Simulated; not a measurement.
**How In absorbs and reflects light**

Aim: the dielectric function of In, and the optical constants that follow from it.

Program: an electronic-structure code. Level of theory: DFT, PBE, plane-wave PAW, default files, scalar-relativistic, independent-particle optical response without local fields. Results are calculated unless marked as measured.

### Step 1. The structure

The structure is tetragonal, space group I4/mmm (No. 139). The conventional cell has a = 3.251 Å, b = 3.251 Å, c = 4.947 Å, α = 90.00°, β = 90.00°, γ = 90.00°. Nearest to In lie 12 In at 3.25 to 3.38 Å.

As a file:

```cif
data_structure
_symmetry_space_group_name_H-M 'P 1'
_symmetry_Int_Tables_number 1
_cell_length_a 3.3769
_cell_length_b 3.3769
_cell_length_c 3.3769
_cell_angle_alpha 122.453
_cell_angle_beta 122.453
_cell_angle_gamma 85.801
_cell_volume 26.14
loop_
_atom_site_label
_atom_site_type_symbol
_atom_site_fract_x
_atom_site_fract_y
_atom_site_fract_z
_atom_site_occupancy
In1 In 0.00000 0.00000 0.00000 1
```

### Step 2. Ground state and bands

The self-consistent density comes first; it also tells whether there is a gap, which decides the occupations and the need for a Drude term.

This step: DFT, PBE, plane-wave PAW, default files, scalar-relativistic, ground state.

input.yaml reads:

```yaml
crystal:
  lattice:
    - [-1.62547, 1.62547, 2.4737]
    - [1.62547, -1.62547, 2.4737]
    - [1.62547, 1.62547, -2.4737]
  atoms:
    - { symbol: In, position: [0.0, 0.0, 0.0] }
kpoints:
  mp_grid: { grid: [10, 10, 10] }
  band_path:
    path:
      - [[0.0, 0.0, 0.0], [0.0, 0.0, 0.5], [-0.21589066, 0.21589066, 0.5], [-0.35794533, 0.35794533, 0.35794533], [0.0, 0.0, 0.0], [0.5, 0.5, -0.5], [0.35794533, 0.64205467, -0.35794533], [0.0, 0.5, 0.0], [0.25, 0.25, 0.25], [0.5, 0.5, -0.21589066], [0.5, 0.5, -0.5]]
      - [[0.0, 0.0, 0.5], [0.25, 0.25, 0.25]]
    npoints: 5
scf:
  occupations: { method: fermi_dirac, width: 0.05 }
  n_extra_bands: 6
hamiltonian:
  xc: pbe
  pseudopotentials: { kind: paw }
output:
  forces: true
  stress: true
  populations: true
  write_bands: true
  write_density: true
  write_potential: true
  elf: true
  volumetric_format: npy
```

Launch:

```sh
$ dft run input.yaml --threads 4 --pin off --max-ram 8192MiB --backend cpu --events-out ev --progress --plain --runs-dir out
```

Numbers of over 12 decimals in the logs are rounded to 6 here.

Log:

```text
scf.n_extra_bands = 6 over 7 filled bands (N_el = 13.0): the run solves 13 bands
Engine: dft, aarch64-unknown-linux-gnu
Pseudopotentials: kind: paw
Pseudopotential: In, paw, valence charge 13, recommended cutoff 420 eV (normal), In.paw
Functional definition: PBE
  parameter kappa = 0.804
  parameter beta = 0.066725
  exchange = pbe_x(kappa = kappa, mu = beta*pi^2/3)
  correlation = pbe_c(beta = beta)
Crystal: 1 atoms, lattice volume = 26.144 Å³
Basis set: ecut = 420 eV, 533 PW (Γ), exchange–correlation on 48×48×48 points (8 copies of the dense FFT grid, shifted against one another)
Bands: 13, of which v1, the nominal top of the filled ones, is band 7 counted from 1 (6 counted from 0)
Symmetry: 16 space group operations
Space group: I4/mmm (ITA 139), of the structure as read, at distance tolerance 3.0e-5 Å
k-points: 102 of 1000
Non-local potential: In, projectors of the file, l = 0: 2, l = 1: 2, l = 2: 2, l = 3: 2
PAW form: soft (Blöchl's): semilocal exchange-correlation on the pseudo side does not see the compensation charge
PAW one-centre angular grid: In, 590 points (default); XC on 64 Gauss nodes
Initial density: superposition of atomic densities (neutral atoms: chi_scale 0, normalization atom), corrected by the library's trained network
Initial wavefunctions: pseudopotential atomic-orbital guess
Functional: x = pbe(κ = 0.804, μ = 0.219515), c = pbe(β = 0.066725)
SCF iter   1: F=—  HF=-5597.844593 eV  |F-HF|=—  |Δ(HF+E_count)|=         —  Δρ=9.91e-4  dr2=2.00e-4  ethr=1.77e-3  ⟨swp⟩=5.3  Hψ=7599  notcnv=0  defer=46
preconditioner: auto → none  [metal: Δε(μ)=0.064 eV  Ē_g=22.565 eV  σ=0.050 eV  W_gap=0.29  n_scr=8 (ndim 8)  ℏωp=26.2 eV  f_vac=0.000  D(μ)=0.40/eV (n_scr^D=0)  sad-step TF]
SCF iter   2: F=—  HF=-5597.844214 eV  |F-HF|=—  |Δ(HF+E_count)|=   3.79e-4  Δρ=6.13e-4  dr2=9.38e-5  ethr=1.54e-6  ⟨swp⟩=2.2  Hψ=2695  notcnv=0  defer=47
SCF iter   3: F=—  HF=-5597.844229 eV  |F-HF|=—  |Δ(HF+E_count)|=   1.45e-5  Δρ=3.25e-4  dr2=1.81e-5  ethr=7.21e-7  ⟨swp⟩=2.0  Hψ=1783  notcnv=0  defer=47
SCF iter   4: F=—  HF=-5597.844217 eV  |F-HF|=—  |Δ(HF+E_count)|=   1.18e-5  Δρ=9.52e-5  dr2=1.46e-6  ethr=1.39e-7  ⟨swp⟩=2.1  Hψ=1698  notcnv=0  defer=47
SCF iter   5: F=—  HF=-5597.844217 eV  |F-HF|=—  |Δ(HF+E_count)|=   3.66e-7  Δρ=8.84e-5  dr2=1.15e-6  ethr=1.12e-8  ⟨swp⟩=2.0  Hψ=1813  notcnv=0  defer=47
SCF iter   6: F=—  HF=-5597.844216 eV  |F-HF|=—  |Δ(HF+E_count)|=   7.35e-7  Δρ=4.05e-5  dr2=2.35e-7  ethr=8.87e-9  ⟨swp⟩=2.6  Hψ=1795  notcnv=0  defer=47
SCF iter   7: F=-5597.844216 eV  HF=-5597.844216 eV  |F-HF|=1.36e-8  |Δ(HF+E_count)|=   1.87e-7  Δρ=7.63e-6  dr2=8.31e-9  ethr=7.69e-10  ⟨swp⟩=11.0  Hψ=7509  notcnv=0
SCF 1 converged in 7 iterations: F = -5597.844216 eV  dr2 = 8.31e-9
  greatest PAW one-centre occupation: 0.981 electrons in one spin orbital (limit 2), on the In atom at site 0 (counted from 0), in its partial waves of l = 2
NSCF: frozen V_eff on 57 k-points
SCF converged after 7 iterations
Free energy (F): -5597.844216 eV
Harris-Foulkes:  -5597.844216 eV  (|F-HF|=1.36e-8)
Internal energy: -5597.840885 eV  (E = F + TS)
E sigma→0 (E₀):  -5597.842550 eV
Entropy (-TS):   -0.003331 eV (-3.331 meV/atom)
Fermi energy:    10.247218 eV
--- Per-component energies (eV) ---
  E_band       = -23.275481
  E_kinetic    = 241.437138
  E_local      = -1074.595902  (includes V_loc(G=0)·N_el)
  E_nonlocal   = 366.070560
  E_hartree    = 421.412885
  E_xc         = -216.070463
  E_vxc        = -100.078268  (∫ρ·V_xc dr)
  E_paw        = -4152.127982  (= ΣΔE_a)
  E_vpaw       = -298.938254  (= ΣTr[D̂ρ^β])
  E_aug_tail   = 0.000025  (compensation charges beyond the density's cutoff)
  E_ewald      = -1183.967147
  E_smearing   = -0.003331  (= −TS)
  E_closure    = 0.000000  (closes the sum)
  Σ components = -5597.844216   (vs F -5597.844216, Δ=0.00e0)
--- Forces (eV/Å), atoms counted from 1 ---
  atom   1  In    -0.00000000    -0.00000000    -0.00000000
  max |Σ_I F_I| component: 1.85e-31 eV/Å
--- Stress (GPa, compression-positive) ---
        2.950952      -0.000000      -0.000000
       -0.000000       2.950952       0.000000
       -0.000000       0.000000       0.115331
  P = ⅓ Tr σ = 2.0057 GPa (20.057 kbar)
--- Band table (eV; the first three rows and the last of 102) ---
  k-point 0: bands = [... 3 lower, -4.2559, -4.1456, 0.7198, 20.8186, 20.8186, 20.9871, 21.8361, 24.2159, ... 2 higher]
  k-point 1: bands = [... 3 lower, -4.2464, -4.1624, 1.0266, 19.2452, 19.4383, 19.8223, 20.7386, 25.2079, ... 2 higher]
  k-point 2: bands = [... 3 lower, -4.2409, -4.1655, 1.9572, 17.0687, 17.3296, 18.0073, 19.3711, 21.0857, ... 2 higher]
  k-point 101: bands = [... 3 lower, -4.0158, -4.0158, 7.3449, 7.5933, 15.0038, 15.0038, 18.4548, 18.4672, ... 2 higher]
--- Löwdin populations: 1 site ---
  site symbol       q [e]
     0     In     12.9808
  spilling = 0.001478 (of n_electrons = 13.000000)
```

Elapsed: 0.99 s, on 4 threads of Arm Neoverse V1, shared host; peak memory 0.31 GiB.

Numbers from this step:

| Item | Value |
| --- | --- |
| free energy | -5597.8442 eV |
| Fermi energy | 10.25 eV |
| electrons | 13 |
| symmetry operations | 16 |
| pressure | 2.006 GPa |
| volume | 26.14 Å³ |
| gap on the path | 0 eV |

There are states at the Fermi level within the smearing, so the occupations stay smeared and the carriers get a Drude term. The cell is left with a pressure of 2.0 GPa, as it stands unrelaxed at this level.

Electronic bands along the path, in eV, zero at the Fermi level; # counts the bands kept:

| point | #1 | #2 | #3 | #4 | #5 | #6 |
| --- | --- | --- | --- | --- | --- | --- |
| Γ | -9.53 | 10.57 | 10.57 | 10.74 | 11.59 | 13.97 |
| 0.60 of the way | -6.73 | 5.00 | 5.07 | 5.41 | 8.13 | 8.24 |
| X | -1.94 | -1.62 | 3.55 | 3.98 | 7.05 | 7.36 |
| 0.60 of the way | -1.50 | -1.30 | 1.87 | 1.94 | 9.95 | 10.15 |
| Y | -1.63 | -0.23 | 0.15 | 1.35 | 13.01 | 13.09 |
| 0.40 of the way | -2.12 | -0.70 | -0.15 | 2.90 | 12.78 | 15.29 |
| S | -2.48 | -1.19 | -0.49 | 6.18 | 8.97 | 15.85 |
| 0.60 of the way | -8.25 | 4.84 | 5.52 | 11.22 | 12.74 | 13.47 |
| Γ | -9.53 | 10.57 | 10.57 | 10.74 | 11.59 | 13.97 |
| 0.40 of the way | -8.46 | 7.00 | 7.50 | 7.50 | 9.65 | 10.00 |
| Z | -2.90 | -2.65 | 4.76 | 4.76 | 8.21 | 8.22 |
| 0.40 of the way | -2.77 | -2.41 | 2.89 | 4.99 | 8.33 | 10.39 |
| S1 | -2.48 | -1.19 | -0.49 | 6.18 | 8.97 | 15.85 |
| 0.60 of the way | -3.97 | -2.91 | 4.46 | 8.13 | 10.18 | 14.81 |
| N | -4.28 | -3.35 | 7.56 | 9.19 | 11.12 | 11.44 |
| 0.40 of the way | -3.75 | -2.66 | 5.42 | 6.22 | 9.49 | 11.81 |
| P | -1.21 | -0.04 | -0.04 | 1.75 | 12.47 | 13.17 |
| 0.60 of the way | -1.80 | -0.99 | 0.29 | 4.22 | 8.16 | 12.63 |
| Y1 | -1.63 | -0.23 | 0.15 | 1.35 | 13.01 | 13.09 |
| 0.40 of the way | -2.33 | -1.59 | 1.80 | 2.29 | 12.30 | 12.48 |
| Z | -2.90 | -2.65 | 4.76 | 4.76 | 8.21 | 8.22 |
| jump to X | -1.94 | -1.62 | 3.55 | 3.98 | 7.05 | 7.36 |
| 0.40 of the way | -1.62 | -1.50 | 2.43 | 2.98 | 8.65 | 8.83 |
| P | -1.21 | -0.04 | -0.04 | 1.75 | 12.47 | 13.17 |

The electronic bands as a text plot (rows in eV, shown from -8.0 to 8.0 only; labels by their first letter):

```
    7.7 |  **  ***      **        *        *  **
    7.0 |  **  **                 *       *
    6.3 |              *           **        *  *
    5.7 |    **       *    **            *      *
    5.0 |    **            **        ****                    *
    4.3 |      *                       *    *    *   **     *
    3.7 |      ***                 **
    3.0 |        **  *    *                      **        *  *
    2.3 |         *       *                *        *  *  *   **
    1.7 |      *   **                   *          *    ***    **
    1.0 |          *                              *      *      *
    0.3 |           *   **           *   **         *****
   -0.3 |           ****                           **   *
   -1.0 |          * ***                          ** *** *     **
   -1.7 |       *****                    **      *  *******   **
   -2.3 |            ***              **** *    * *       ****
   -3.0 |                             **  * ** * *          **
   -3.7 |                                  ** * *
   -4.3 |      *        **                   ***
   -5.0 |                            *
   -5.7 |
   -6.3 |                 *
   -7.0 |    **                    **
   -7.7 |
         Γ      X   Y  S       Γ      Z  S    N    P    Y   Z|X P
```

ELF in the ac plane of the conventional cell at fractional y = 0.000, with atoms of In within 0.2 Å of it. It is the smooth field of the valence electrons, not physical close to the nuclei.

Ten even steps from '_' (0.00) to '@' (0.30), each cell a mean:
```
____==%%%%%%@@@@@@%%@@##::__
..--**%%%%%%@@@@@@%%%%%%++::
**##%%%%%%@@@@@@@@%%%%%%%%##
@@%%%%%%%%@@@@%%@@@@%%%%%%@@
%%%%%%%%%%%%%%%%%%%%%%%%%%%%
######%%%%%%%%%%%%%%%%%%####
****######%%%%%%%%%%####****
==++++**%%%%@@@@@@%%##**++++
--==++**%%@@@@@@@@%%##**====
----++**%%@@@@@@@@@@##**==--
----++**%%@@@@@@@@@@##**==--
--==++**%%@@@@@@@@%%##**==--
====++**%%%%@@@@@@%%##**++==
******####%%@@@@@@%%####****
########%%%%%%%%%%%%%%######
##%%%%%%%%%%%%%%%%%%%%%%%%%%
%%%%%%%%%%@@%%%%%%@@%%%%%%%%
##%%@@%%%%@@@@@@@@%%%%%%%%%%
--==##@@%%%%@@@@@@%%%%%%**==
__..==%%%%%%@@@@@@%%@@##--__
____--##@@%%@@@@@@%%@@**..__
```

Valence density in the ac plane of the conventional cell at fractional y = 0.000, with atoms of In within 0.2 Å of it. It is the smooth field of the valence electrons, not physical close to the nuclei.

Ten steps, logarithmic in the rise over the least value, from '_' (0 e/Å³) to '@' (12 e/Å³), each cell a mean:
```
@@@@##++--::......::==**%%@@
%%%%**==--........::--++##%%
****==--::....__....::--++**
==----::....______....::--==
::::......__________....::::
......__________________....
____________________________
____________________________
____________......__________
____________......__________
__________........__________
____________......__________
____________________________
____________________________
..________________________..
........____________........
----::::..________....::::--
++++==--::..____....::--==++
####**==::........::--==**##
@@%%##++--::......::==**%%@@
@@@@%%**--::......::==**%%@@
```

(Part 1 of 2 ends here.)

[Logs are printed without paths, hosts, clocks, repeated set-up lines and the standing remarks that a program may print on its own settings, such as how far it seeks lower states.]

[Hosts, paths, dates, database ids (printed as entryN), source tags and the programs' standing remarks are cut or masked in the printed files.]
